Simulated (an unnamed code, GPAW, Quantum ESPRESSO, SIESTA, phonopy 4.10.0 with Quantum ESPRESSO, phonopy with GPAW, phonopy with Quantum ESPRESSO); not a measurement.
# LiBe6Si (Fm-3m): bases and programs for finite displacements

Wanted: supercells of LiBe6Si (Fm-3m) of one size, with several sources of forces.

Program: Quantum ESPRESSO 7.5. Level of theory: DFT LDA, plane waves, GBRV ultrasoft pseudopotentials (first level). Results are calculated unless marked as measured.

Most raw output is cut from this account.

The structure was built from a prototype and need not be the compound's stable phase.

**1. Set-up**

The structure is cubic, space group Fm-3m (No. 225). Conventional cell: a = 6.968 Å, b = 6.968 Å, c = 6.968 Å, α = 90.00°, β = 90.00°, γ = 90.00°. Nearest to Li lie 12 Be at 2.46 Å. Be has 8 Be at 2.46 Å and 2 Li at 2.46 Å and 2 Si at 2.46 Å nearest. Nearest to Si lie 12 Be at 2.46 Å. Farther neighbours are not listed.

**2. A probe with smearing**

A cheap run with smearing and empty bands tells whether the crystal has a gap, which sets the smearing width and the k meshes later on.

This step: DFT LDA, scalar-relativistic, plane waves, PAW; PAW set soft_1 (unnamed code).

The input, input.yaml:

```yaml
crystal:
  lattice:
    - [0.0, 3.484, 3.484]
    - [3.484, 0.0, 3.484]
    - [3.484, 3.484, 0.0]
  atoms:
    - { symbol: Li, position: [0.5, 0.5, 0.5] }
    - { symbol: Be, position: [0.5, 0.0, 0.0] }
    - { symbol: Be, position: [0.5, 0.5, 0.0] }
    - { symbol: Be, position: [0.0, 0.5, 0.5] }
    - { symbol: Be, position: [0.0, 0.0, 0.5] }
    - { symbol: Be, position: [0.0, 0.5, 0.0] }
    - { symbol: Be, position: [0.5, 0.0, 0.5] }
    - { symbol: Si, position: [0.0, 0.0, 0.0] }
kpoints:
  mp_grid: { grid: [4, 4, 4] }
hamiltonian:
  xc: lda
  pseudopotentials: { kind: paw, paw: { folder: soft_1 }, xc_functional: pbe }
scf:
  occupations: { method: gaussian, width: 0.1 }
output:
  forces: true
  stress: true
  eigenvalues: true
```

Launch:

```
dft run input.yaml --threads 4 --pin off --max-ram 9216MiB --backend cpu --events-out ev --progress --plain --runs-dir out
```

Elapsed: 0.45 s, on 4 threads of Arm Neoverse V1, shared host; peak memory 0.31 GiB.

Worked out from the results:

```yaml
pressure: -12.26 GPa
volume_per_atom: 10.57 Å³
gap_on_the_k_mesh: 0 eV
```

No gap opens on this mesh, so smearing is kept; the start stands at -12 GPa.

**3. The level's own cell, Quantum ESPRESSO LDA**

A level has its own equilibrium cell, which is sought here; levels that aren't relaxed below take the first one's cell. Plane waves with GBRV ultrasoft potentials: the basis doesn't move with the atoms and converges with the cutoff.

This step: DFT LDA, plane waves, GBRV ultrasoft pseudopotentials (Quantum ESPRESSO 7.5).

The input, relax.py:

```python
import os
import numpy as np
from ase.io import read, write
from ase.calculators.espresso import Espresso, EspressoProfile
from ase.constraints import FixSymmetry
from ase.optimize import BFGS
from ase.filters import FrechetCellFilter

def calculator(label):
    return Espresso(profile=EspressoProfile(command='mpirun -n 4 pw.x -nk 4', pseudo_dir=os.path.abspath('pseudo')), directory=label,
                    pseudopotentials={'Li': 'Li.upf', 'Be': 'Be.upf', 'Si': 'Si.upf'}, kpts=(10, 10, 10),
                    input_data=dict(ecutwfc=61.0, ecutrho=366.0, occupations='smearing', smearing='fd', degauss=0.00735, conv_thr=1e-10,
                                    mixing_beta=0.7, electron_maxstep=200, tprnfor=True, tstress=True))

atoms = read('POSCAR')
atoms.set_constraint(FixSymmetry(atoms, symprec=1e-3))
atoms.calc = calculator('relax')
opt = BFGS(FrechetCellFilter(atoms), trajectory='relax.traj')
if not opt.run(fmax=0.002, steps=80):
    raise RuntimeError('relaxation not converged')
print('cell', atoms.cell.cellpar().round(4), 'volume per atom', round(atoms.get_volume() / len(atoms), 4))
```

The input, POSCAR:

```
Li Be Si
 1.0000000000000000
     0.0000000000000000    3.4840000000000000    3.4840000000000000
     3.4840000000000000    0.0000000000000000    3.4840000000000000
     3.4840000000000000    3.4840000000000000    0.0000000000000000
 Li  Be  Si 
   1   6   1
Direct
  0.5000000000000000  0.5000000000000000  0.4999999999999999
  0.4999999999999999  0.0000000000000000 -0.0000000000000000
  0.5000000000000000  0.5000000000000000 -0.0000000000000001
  0.0000000000000001  0.5000000000000000  0.4999999999999999
  0.0000000000000000  0.0000000000000000  0.5000000000000000
  0.0000000000000000  0.4999999999999999 -0.0000000000000000
  0.5000000000000000  0.0000000000000001  0.4999999999999999
  0.0000000000000000  0.0000000000000000 -0.0000000000000000
```

Launch:

```
python relax.py
```

Step by step:

```
step  energy less that of the first step (eV)  volume (Å³)
   1                                   0.0000        84.58
   2                                  -0.0298        84.20
   3                                  -0.4138        78.12
   4                                  -0.5651        72.47
   5                                  -0.5664        71.91
   6                                  -0.5664        71.94
```

```
conventional cell, symmetrised  before  after   change
                         a (Å)   6.968  6.602   -5.3 %
                         b (Å)   6.968  6.602   -5.3 %
                         c (Å)   6.968  6.602   -5.3 %
              volume (Å³/atom)   10.57   8.99  -14.9 %
```

The relaxed structure:

```cif
data_structure
_symmetry_space_group_name_H-M 'P 1'
_symmetry_Int_Tables_number 1
_cell_length_a 4.6684
_cell_length_b 4.6684
_cell_length_c 4.6684
_cell_angle_alpha 60.000
_cell_angle_beta 60.000
_cell_angle_gamma 60.000
_cell_volume 71.94
loop_
_atom_site_label
_atom_site_type_symbol
_atom_site_fract_x
_atom_site_fract_y
_atom_site_fract_z
_atom_site_occupancy
Li1 Li 0.50000 0.50000 0.50000 1
Be2 Be 0.50000 0.00000 0.00000 1
Be3 Be 0.50000 0.50000 0.00000 1
Be4 Be 0.00000 0.50000 0.50000 1
Be5 Be 0.00000 0.00000 0.50000 1
Be6 Be 0.00000 0.50000 0.00000 1
Be7 Be 0.50000 0.00000 0.50000 1
Si8 Si 0.00000 0.00000 0.00000 1
```

Numbers from this step:

```yaml
volume_per_atom: 8.993 Å³
```

The cutoff is raised for this step, since the stress converges more slowly than the forces and a low one would shrink the cell.

**4. Forces on displaced atoms, Quantum ESPRESSO LDA (own cell)**

At the zone centre all cells move alike, so single atoms of the unit cell are moved, by 0.01 Å along the few directions that symmetry leaves unlike.

The input, forces.py:

```python
import os
import numpy as np
from ase.io import read, write
from ase.calculators.espresso import Espresso, EspressoProfile
from glob import glob

def calculator(label):
    return Espresso(profile=EspressoProfile(command='mpirun -n 4 pw.x -nk 4', pseudo_dir=os.path.abspath('pseudo')), directory=label,
                    pseudopotentials={'Li': 'Li.upf', 'Be': 'Be.upf', 'Si': 'Si.upf'}, kpts=(10, 10, 10),
                    input_data=dict(ecutwfc=45.0, ecutrho=270.0, occupations='smearing', smearing='fd', degauss=0.00735, conv_thr=1e-10,
                                    mixing_beta=0.7, electron_maxstep=200, tprnfor=True, tstress=False))

forces = []
for name in sorted(glob('POSCAR-*')):
    atoms = read(name, format='vasp')
    atoms.calc = calculator(name.replace('POSCAR', 'disp'))
    forces.append(atoms.get_forces())
    print(name, 'energy', round(atoms.get_potential_energy(), 6), 'eV  largest force', round(float(abs(forces[-1]).max()), 5), 'eV/A', flush=True)
np.save('forces.npy', np.array(forces))
```

The input, POSCAR:

```
Li Be Si
 1.0000000000000000
     0.0000000000000000    3.3010437000000015    3.3010436999999997
     3.3010436999999997    0.0000000000000000    3.3010437000000001
     3.3010436999999997    3.3010437000000015    0.0000000000000000
 Li  Be  Si 
   1   6   1
Direct
  0.5000000000000001  0.5000000000000000  0.4999999999999999
  0.5000000000000000  0.0000000000000000 -0.0000000000000000
  0.5000000000000001  0.5000000000000000 -0.0000000000000000
  0.0000000000000001  0.4999999999999999  0.4999999999999999
  0.0000000000000001 -0.0000000000000001  0.4999999999999999
  0.0000000000000000  0.5000000000000000  0.0000000000000000
  0.5000000000000001 -0.0000000000000001  0.4999999999999999
  0.0000000000000000  0.0000000000000000  0.0000000000000000
```

The input, displace.py:

```python
import phonopy
from phonopy.interface.calculator import read_crystal_structure, write_supercells_with_displacements

cell, info = read_crystal_structure('POSCAR', interface_mode='vasp')
ph = phonopy.Phonopy(cell, supercell_matrix=[1, 1, 1], primitive_matrix='P')
ph.generate_displacements(distance=0.01)
write_supercells_with_displacements('vasp', ph.supercell, ph.supercells_with_displacements)
ph.save('phonopy_disp.yaml')
print(len(ph.supercells_with_displacements), 'displaced supercells of', len(ph.supercell), 'atoms')
```

Launch:

```
python displace.py
python forces.py
```

The largest force components lie between 0.045 and 0.061 eV/Å. The forces are taken at 45 Ry, well under the cutoff of the relaxation, so they carry a larger basis error.

**5. Force constants by phonopy, Quantum ESPRESSO LDA (own cell)**

Forces over shifts give the constants, symmetry fills in the rest, and the drift of the forces is removed so that the acoustic modes vanish at Γ.

The input, phonons.py:

```python
import numpy as np
import phonopy

ph = phonopy.load('phonopy_disp.yaml', produce_fc=False, is_nac=False)
f = np.load('forces.npy')
ph.forces = f - f.mean(axis=1, keepdims=True)
ph.produce_force_constants()
ph.symmetrize_force_constants()
ph.run_qpoints([[0, 0, 0]])
print('THz', np.round(ph.qpoints.frequencies[0], 3))
ph.set_irreps([0, 0, 0], degeneracy_tolerance=0.05)
ph.show_irreps()
```

Launch:

```
python phonons.py
```

Worked out from the results:

```
highest optical zone-centre mode (no LO-TO term) : 633.3 cm⁻¹
lowest optical zone-centre mode                  : 241.4 cm⁻¹
```

No LO-TO term; unit eigenvectors of the mass-weighted matrix. The modes at Γ (shares of kinetic energy by element, %):

```
mode  frequency (cm⁻¹)  symmetry  Li %  Be %  Si %
   1               0.0       T1u     8    61    32
   2               0.0       T1u     8    61    32
   3               0.0       T1u     8    61    32
   4             241.4       T1u    17    38    45
   5             241.4       T1u    17    38    45
   6             241.4       T1u    17    38    45
   7             331.1        Eu     0   100     0
   8             331.1        Eu     0   100     0
   9             391.3       T1u     5    90     5
  10             391.3       T1u     5    90     5
  11             391.3       T1u     5    90     5
  12             405.8       T2u     0   100     0
  13             405.8       T2u     0   100     0
  14             405.8       T2u     0   100     0
  15             452.5       A2u     0   100     0
  16             476.8       T2u     0   100     0
  17             476.8       T2u     0   100     0
  18             476.8       T2u     0   100     0
  19             512.9       T1u     4    78    19
  20             512.9       T1u     4    78    19
  21             512.9       T1u     4    78    19
  22             633.3       T1u    67    33     0
  23             633.3       T1u    67    33     0
  24             633.3       T1u    67    33     0
```

Displacements in mode 5 (241.4 cm⁻¹), the largest set to 1:
```
Li1 -0.36 -1.00 -0.95
Be2 -0.10  0.23  0.27
Be3 -0.67 -0.50 -0.26
Be4 -0.10 -0.83 -0.84
Be5  0.45 -0.10 -0.26
Be6  0.42 -0.27 -0.09
Be7 -0.64 -0.27 -0.49
Si8  0.29  0.81  0.77
```

Displacements in mode 24 (633.3 cm⁻¹), the largest set to 1:
```
Li1  0.00  0.18  1.00
Be2  0.00  0.23 -0.12
Be3 -0.05 -0.03 -0.03
Be4  0.00 -0.29 -0.22
Be5  0.05 -0.03 -0.03
Be6  0.26 -0.01 -0.17
Be7 -0.26 -0.01 -0.17
Si8  0.00  0.00 -0.01
```

The lowest optical mode at Γ lies at 241 cm⁻¹.

**6. The level's own cell, SIESTA LDA SZ**

A level has its own equilibrium cell, which is sought here; levels that aren't relaxed below take the first one's cell. Strictly confined atomic orbitals (SZ) keep the basis small; forces then carry an error of the basis and a ripple from the real-space grid.

This step: DFT LDA, numerical atomic orbitals (SZ), PseudoDojo norm-conserving pseudopotentials converted to PSML (SIESTA 5.4.2).

The input, relax.py:

```python
import os
import numpy as np
from ase.io import read, write
from ase.units import Rydberg
from ase.calculators.siesta import Siesta
from ase.calculators.siesta.parameters import Species
from ase.constraints import FixSymmetry
from ase.optimize import BFGS
from ase.filters import FrechetCellFilter

def calculator(label):
    return Siesta(label='siesta', directory=label, command='mpirun -n 4 siesta < PREFIX.fdf > PREFIX.out', xc='PW92', basis_set='SZ',
                  energy_shift=0.01 * Rydberg, mesh_cutoff=800 * Rydberg, spin='non-polarized', pseudo_path=os.path.abspath('pseudo'), symlink_pseudos=True,
                  species=[Species(symbol=e, basis_set='SZ', pseudopotential=e + '.psml') for e in ['Li', 'Be', 'Si']],
                  fdf_arguments={'kgrid.MonkhorstPack': ['10 0 0 0.0', '0 10 0 0.0', '0 0 10 0.0'], 'SCF.DM.Tolerance': 1e-6, 'MaxSCFIterations': 200, 'SCF.MustConverge': True,
                                 'ElectronicTemperature': '0.1 eV', 'SCF.Mixer.Weight': 0.2, 'SCF.Mixer.History': 8, 'Diag.ParallelOverK': True, 'PAO.Polarization.NonPerturbative': True,
                                 'Grid.CellSampling': ['0.5 0.5 0.0', '0.5 0.0 0.5', '0.0 0.5 0.5']})

atoms = read('POSCAR')
atoms.set_constraint(FixSymmetry(atoms, symprec=1e-3))
atoms.calc = calculator('relax')
opt = BFGS(FrechetCellFilter(atoms), trajectory='relax.traj')
if not opt.run(fmax=0.002, steps=80):
    raise RuntimeError('relaxation not converged')
print('cell', atoms.cell.cellpar().round(4), 'volume per atom', round(atoms.get_volume() / len(atoms), 4))
```

POSCAR is that of step 4.

Launch:

```
python relax.py
```

Relaxation path:

```
step  energy less that of the first step (eV)  volume (Å³)
   1                                   0.0000        71.94
   2                                  -4.2259        76.01
   3                                  -9.1406        81.93
   4                                 -13.1666        88.31
   5                                 -16.4214        95.19
   6                                 -18.9813       102.60
   7                                 -20.9142       110.59
   8                                 -22.3130       119.21
   9                                 -23.2800       128.49
  10                                 -23.9027       138.50
  11                                 -24.2599       149.29
  12                                 -24.4158       160.91
  13                                 -24.4317       165.74
  14                                 -24.4322       166.74
```

```
     cell as run  before  after    change
           a (Å)   4.668  6.178   +32.3 %
           b (Å)   4.668  6.178   +32.3 %
           c (Å)   4.668  6.178   +32.3 %
volume (Å³/atom)    8.99  20.84  +131.8 %
```

The relaxed structure:

```
CELL_PARAMETERS angstrom
0.00000 4.36855 4.36855
4.36855 0.00000 4.36855
4.36855 4.36855 0.00000
ATOMIC_POSITIONS crystal
Li 0.50000 0.50000 0.50000
Be 0.50000 0.00000 0.00000
Be 0.50000 0.50000 0.00000
Be 0.00000 0.50000 0.50000
Be 0.00000 0.00000 0.50000
Be 0.00000 0.50000 0.00000
Be 0.50000 0.00000 0.50000
Si 0.00000 0.00000 0.00000
```

Worked out from the results:

* volume per atom: 20.84 Å³

Its volume is 131.8 % above that of the first level, more than one functional should allow: the basis or the potentials of one of the two are at fault. A change of this size points to a fault of basis or potential, or to a structure that doesn't hold at this level, so this level is not taken further.

(Continued in part 2 of 2.)

[Host names and launcher messages were left out of these logs when they were recorded.]

[Logs are printed without paths, hosts, clocks, repeated set-up lines and the standing remarks that a program may print on its own settings, such as how far it seeks lower states.]

[Hosts, paths, dates, database ids (printed as entryN), source tags and the programs' standing remarks are cut or masked in the printed files.]
